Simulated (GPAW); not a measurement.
### N K-edge XANES of wurtzite (GaN)₁₋ₓ(InN)ₓ at x = 0.75

The cell holds 16 atoms: 6 In, 8 N and 2 Ga. Its edges and angles: a = 6.912 Å, b = 5.986 Å, c = 5.574 Å, α = 90.0°, β = 90.0°, γ = 90.0°. 16-atom wurtzite cell, 6 of 8 Ga sites taken by In at random, lattice constants typed for the ends and interpolated (Vegard), atoms relaxed.

```
method                                          : X-ray absorption from dipole matrix elements to empty bands, plane-wave PAW PBE (and 2 further levels or steps)
program                                         : GPAW 26.7.0
settings of one run                             : absorber element N, edge K, core hole XCH, cutoff 500 eV, 3×3×3 k-mesh, smearing width 0.1 eV, charge keyword -1 e, hole distance 5.574 Å, k mesh spectrum 4×4×4, empty bands 119, core width tabulated 0.1163 eV
cost                                            : 6 runs, 11 min in all on 4 MPI ranks of Intel Xeon Platinum 8488C (Sapphire Rapids), shared host (the runs of this entry)
notes                                           : The holes are only 5.6 Å apart, so the shape is probably not converged with cell size; no larger cell was run here. The mesh is coarse (0.28 Å⁻¹ between points), so small maxima may be mesh ripples.
absorber and edge                               : N K, atom 2 of the ground-state input (counted from 1)
surroundings                                    : 1 Ga at 1.99 Å, 1 In at 2.16 Å and 2 In at 2.17 Å (distorted tetrahedral)
highest intensity below 16 eV                   : 3.6 eV above the zero, height 2.93
photon energy of the zero, with the added terms : 397.2 eV (raw 405.1 eV; uncertain by a few eV)
```

The N K edge of atom 2, with 1 Ga at 1.99 Å, 1 In at 2.16 Å and 2 In at 2.17 Å (distorted tetrahedral), has its highest intensity of the first 16 eV at 3.6 eV above the zero, near 401 eV in photon energy (uncertain by a few eV), 2.9 times the mean level of the first 20 eV (Gaussian full width 0.9 eV up to 4 eV, rising linearly to 3.5 eV at 25 eV). At the N K edge of atom 2 polarisation matters most near 3.7 eV, where the curves differ by 1.6 on this scale.

[Logs are printed without paths, hosts, clocks, repeated set-up lines and the standing remarks that a program may print on its own settings, such as how far it seeks lower states.]

[Hosts, paths, dates, database ids (printed as entryN), source tags and the programs' standing remarks are cut or masked in the printed files.]

[Lists of maxima count a maximum above −3 eV only where it reaches 4 % of the highest in the window and stands out from its surroundings by 2 % of it (1.5 % where it reaches 55 %); shoulders and weaker maxima are passed over, and of the rest the first, up to two pre-edge ones and the few strongest are named.]
